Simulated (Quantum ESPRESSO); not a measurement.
# Band extrema and thermoelectric coefficients of NaTlCl2 (invented, CuAu-ordered zincblende type), part 4 of 8

How do electrons and holes move in NaTlCl2 (invented, CuAu-ordered zincblende type)? Find the band edges, their curvature and the transport coefficients against doping.

Quantum ESPRESSO 7.5; DFT LDA, scalar-relativistic, plane waves, GBRV ultrasoft pseudopotentials.

So far, gap on the ground-state mesh (eV): step 2 (a first look on a coarse mesh) 2.35; step 3 (relaxing the structure) 2.91. The relaxed cell has a = 4.550, c = 6.444 Å (conventional setting).

## Step 5: Band mesh and path

Transport needs the bands over the whole zone. They are solved at fixed density on 14×14×10 points, with empty bands.

The input, nscf.in:

```
&control
  verbosity = 'high'
   calculation = 'nscf'
   prefix = 'x'
   outdir = './tmp'
   pseudo_dir = './pseudo'
/
&system
  nbnd = 28
   ibrav = 0
   nat = 4
   ntyp = 3
   ecutwfc = 45.0
   ecutrho = 270.0
   occupations = 'fixed'
/
&electrons
  diago_full_acc = .true.
  diago_thr_init = 1.0d-9
   conv_thr = 1.0d-12
   mixing_beta = 0.7
   electron_maxstep = 100
/
ATOMIC_SPECIES
 Na     22.9898  Na.upf
 Tl    204.3800  Tl.upf
 Cl     35.4500  Cl.upf
CELL_PARAMETERS angstrom
     4.550387703    0.000000000    0.000000000
     0.000000000    4.550387703    0.000000000
     0.000000000    0.000000000    6.443850544
ATOMIC_POSITIONS crystal
 Na     0.000000000   0.000000000   0.000000000
 Tl     0.500000000   0.500000000   0.500000000
 Cl     0.000000000   0.500000000   0.205896582
 Cl     0.500000000   0.000000000   0.794103418
K_POINTS automatic
 14 14 10 0 0 0
```

The run is started by

```sh
> OMP_NUM_THREADS=1 mpirun -n 4 pw.x -nk 4 -in nscf.in > nscf.out
```

The log of the run:

```text
[banner, memory and clock lines left out]
Program PWSCF v.7.5

     Atomic positions and unit cell read from directory:
     ./tmp/x.save/

     Message from routine setup:
     using ibrav=0 with symmetry is DISCOURAGED, use correct ibrav instead

     G-vector sticks info

     bravais-lattice index     =            0
     lattice parameter (alat)  =       8.5990  a.u.
     unit-cell volume          =     900.4070 (a.u.)^3
     number of atoms/cell      =            4
     number of atomic types    =            3
     number of electrons       =        36.00
     number of Kohn-Sham states=           28
     kinetic-energy cutoff     =      45.0000  Ry
     charge density cutoff     =     270.0000  Ry
     Exchange-correlation=  SLA  PZ   NOGX NOGC
                           (   1   1   0   0   0   0   0)

     celldm(1)=   8.598987  celldm(2)=   0.000000  celldm(3)=   0.000000
     celldm(4)=   0.000000  celldm(5)=   0.000000  celldm(6)=   0.000000

     crystal axes: (cart. coord. in units of alat)
               a(1) = (   1.000000   0.000000   0.000000 )
               a(2) = (   0.000000   1.000000   0.000000 )
               a(3) = (   0.000000   0.000000   1.416110 )

     reciprocal axes: (cart. coord. in units 2 pi/alat)
               b(1) = (  1.000000  0.000000  0.000000 )
               b(2) = (  0.000000  1.000000  0.000000 )
               b(3) = (  0.000000  0.000000  0.706160 )

     PseudoPot. # 1 for Na read from file:
     ./pseudo/Na.upf
     Pseudo is Ultrasoft, Zval =  9.0
     Using radial grid of  819 points,  5 beta functions with:
                l(1) =   0
                l(2) =   0
                l(3) =   1
                l(4) =   1
                l(5) =   2
     Q(r) pseudized with  8 coefficients,  rinner =    1.250   1.250   1.250
                                                       1.250   1.250

     PseudoPot. # 2 for Tl read from file:
     ./pseudo/Tl.upf
     Pseudo is Ultrasoft + core correction, Zval = 13.0
     Using radial grid of  899 points,  6 beta functions with:
                l(1) =   0
                l(2) =   0
                l(3) =   1
                l(4) =   1
                l(5) =   2
                l(6) =   2
     Q(r) pseudized with  6 coefficients,  rinner =    1.100   1.100   1.100
                                                       1.100   1.100

     PseudoPot. # 3 for Cl read from file:
     ./pseudo/Cl.upf
     Pseudo is Ultrasoft + core correction, Zval =  7.0
     Using radial grid of  909 points,  6 beta functions with:
                l(1) =   0
                l(2) =   0
                l(3) =   1
                l(4) =   1
                l(5) =   2
                l(6) =   2
     Q(r) pseudized with  8 coefficients,  rinner =    1.300   1.300   1.300
                                                       1.300   1.300

     atomic species   valence    mass     pseudopotential
     Na                9.00    22.98980     Na( 1.00)
     Tl               13.00   204.38000     Tl( 1.00)
     Cl                7.00    35.45000     Cl( 1.00)

      8 Sym. Ops. (no inversion) found

   Cartesian axes

     site n.     atom                  positions (alat units)
         1        Na     tau(   1) = (   0.0000000   0.0000000   0.0000000  )
         2        Tl     tau(   2) = (   0.5000000   0.5000000   0.7080551  )
         3        Cl     tau(   3) = (   0.0000000   0.5000000   0.2915723  )
         4        Cl     tau(   4) = (   0.5000000   0.0000000   1.1245380  )

   Crystallographic axes

     site n.     atom                  positions (cryst. coord.)
         1        Na     tau(   1) = (  0.0000000  0.0000000  0.0000000  )
         2        Tl     tau(   2) = (  0.5000000  0.5000000  0.5000000  )
         3        Cl     tau(   3) = (  0.0000000  0.5000000  0.2058966  )
         4        Cl     tau(   4) = (  0.5000000  0.0000000  0.7941034  )

     number of k points=   216
                       cart. coord. in units 2pi/alat
        k(    1) = (   0.0000000   0.0000000   0.0000000), wk =   0.0010204
        k(    2) = (   0.0000000   0.0000000   0.0706160), wk =   0.0020408
        k(    3) = (   0.0000000   0.0000000   0.1412319), wk =   0.0020408
        k(    4) = (   0.0000000   0.0000000   0.2118479), wk =   0.0020408
        k(    5) = (   0.0000000   0.0000000   0.2824639), wk =   0.0020408
        k(    6) = (   0.0000000   0.0000000  -0.3530799), wk =   0.0010204
        [...]

                       cryst. coord.
        k(    1) = (   0.0000000   0.0000000   0.0000000), wk =   0.0010204
        k(    2) = (   0.0000000   0.0000000   0.1000000), wk =   0.0020408
        k(    3) = (   0.0000000   0.0000000   0.2000000), wk =   0.0020408
        k(    4) = (   0.0000000   0.0000000   0.3000000), wk =   0.0020408
        k(    5) = (   0.0000000   0.0000000   0.4000000), wk =   0.0020408
        k(    6) = (   0.0000000   0.0000000  -0.5000000), wk =   0.0010204
        [...]

     Dense  grid:    67475 G-vectors     FFT dimensions: (  45,  45,  64)

     Smooth grid:    36629 G-vectors     FFT dimensions: (  40,  40,  54)

     Dynamical RAM for                 wfc:       1.96 MB

     Dynamical RAM for     wfc (w. buffer):       1.96 MB

     Dynamical RAM for           str. fact:       3.09 MB

     Dynamical RAM for           local pot:       0.00 MB

     Dynamical RAM for          nlocal pot:       4.69 MB

     Dynamical RAM for                qrad:       3.96 MB

     Dynamical RAM for          rho,v,vnew:       6.06 MB

     Dynamical RAM for           G-vectors:       4.14 MB

     Dynamical RAM for          h,s,v(r/c):       0.14 MB

     Dynamical RAM for          <psi|beta>:       0.03 MB

     Dynamical RAM for                 psi:       3.92 MB

     Dynamical RAM for                hpsi:       3.92 MB

     Dynamical RAM for                spsi:       3.92 MB

     Dynamical RAM for      wfcinit/wfcrot:       3.94 MB

     Dynamical RAM for           addusdens:      49.16 MB

     The potential is recalculated from file :
     ./tmp/x.save/charge-density

     negative rho (up, down):  7.511E-02 0.000E+00
     Starting wfcs are   22 randomized atomic wfcs +    6 random wfcs

     Band Structure Calculation
     Davidson diagonalization with overlap

     Computing kpt #:     1  of    54 on this pool

     Computing kpt #:     2  of    54 on this pool

     Computing kpt #:     3  of    54 on this pool

     Computing kpt #:     4  of    54 on this pool

     Computing kpt #:     5  of    54 on this pool

     Computing kpt #:     6  of    54 on this pool

     Computing kpt #:     7  of    54 on this pool

     Computing kpt #:     8  of    54 on this pool

     Computing kpt #:     9  of    54 on this pool

     Computing kpt #:    10  of    54 on this pool

     Computing kpt #:    11  of    54 on this pool

     Computing kpt #:    12  of    54 on this pool

     Computing kpt #:    13  of    54 on this pool

     Computing kpt #:    14  of    54 on this pool

     Computing kpt #:    15  of    54 on this pool

     Computing kpt #:    16  of    54 on this pool

[...]
Computing kpt #:    47  of    54 on this pool

     Computing kpt #:    48  of    54 on this pool
     c_bands:  1 eigenvalues not converged

     Computing kpt #:    49  of    54 on this pool

     Computing kpt #:    50  of    54 on this pool

     Computing kpt #:    51  of    54 on this pool

     Computing kpt #:    52  of    54 on this pool

     Computing kpt #:    53  of    54 on this pool

     Computing kpt #:    54  of    54 on this pool

     ethr =  1.00E-09,  avg # of iterations = 61.3

     End of band structure calculation

          k = 0.0000 0.0000 0.0000 (  4551 PWs)   bands (ev):

   -48.0748 -20.6058 -20.5839 -20.5839 -12.2193 -12.0316  -8.0865  -8.0794
    -8.0794  -8.0537  -8.0392  -3.1582  -0.6428  -0.6428  -0.2936  -0.1107
    -0.1107   0.3151   5.1721   6.3240   7.0097   7.0097   8.7902   8.8612
    11.7468  11.7468  11.9404  12.1661

          k = 0.0000 0.0000 0.0706 (  4578 PWs)   bands (ev):

   -48.0748 -20.6058 -20.5839 -20.5839 -12.2157 -12.0352  -8.0873  -8.0795
    -8.0795  -8.0538  -8.0392  -3.1583  -0.6309  -0.6309  -0.3679  -0.1242
    -0.1242   0.4177   5.1004   6.3957   7.0115   7.0115   8.6314   8.9747
    11.6845  11.6845  11.8086  12.1786

          k = 0.0000 0.0000 0.1412 (  4602 PWs)   bands (ev):

   -48.0748 -20.6058 -20.5839 -20.5839 -12.2053 -12.0454  -8.0893  -8.0797
    -8.0797  -8.0538  -8.0389  -3.1587  -0.5963  -0.5963  -0.5047  -0.1629
    -0.1629   0.6323   4.9228   6.5806   7.0165   7.0165   8.4744   8.9915
    11.4466  11.5403  11.5403  12.2132

          k = 0.0000 0.0000 0.2118 (  4578 PWs)   bands (ev):

   -48.0748 -20.6058 -20.5839 -20.5839 -12.1903 -12.0601  -8.0917  -8.0799
    -8.0799  -8.0538  -8.0386  -3.1591  -0.6252  -0.5425  -0.5425  -0.2217
    -0.2217   0.8576   4.7114   6.8280   7.0228   7.0228   8.3292   8.9498
    10.8563  11.3884  11.3884  12.2609

     [... levels at further points cut ...]
          k =-0.5000-0.5000-0.3531 (  4536 PWs)   bands (ev):

   -48.0746 -20.6024 -20.5920 -20.5920 -12.0477 -12.0477  -8.0906  -8.0590
    -8.0151  -7.9973  -7.9973  -3.1603  -1.1803  -1.0396  -0.7276  -0.7276
    -0.5747   1.5640   5.4621   5.4621   7.9813   8.0774   8.3759   8.3759
     9.5318   9.8438  11.8696  13.7131

     highest occupied, lowest unoccupied level (ev):     1.5640    4.4730

     XML data file, pseudopotentials, collected wavefunctions
```

Run time: 84 s. Hardware: 4 MPI ranks of Intel Xeon Platinum 8375C at 2.90GHz (Ice Lake), shared host; peak memory 0.12 GiB.

Numbers from this step:

- gap on the band mesh: 2.909 eV

[end of part 4 of 8]

[Launcher and loader lines and one remark on files are left out of these logs.]

[Logs are printed without paths, hosts, clocks, repeated set-up lines and the standing remarks that a program may print on its own settings, such as how far it seeks lower states.]

[Hosts, paths, dates, database ids (printed as entryN), source tags and the programs' standing remarks are cut or masked in the printed files.]
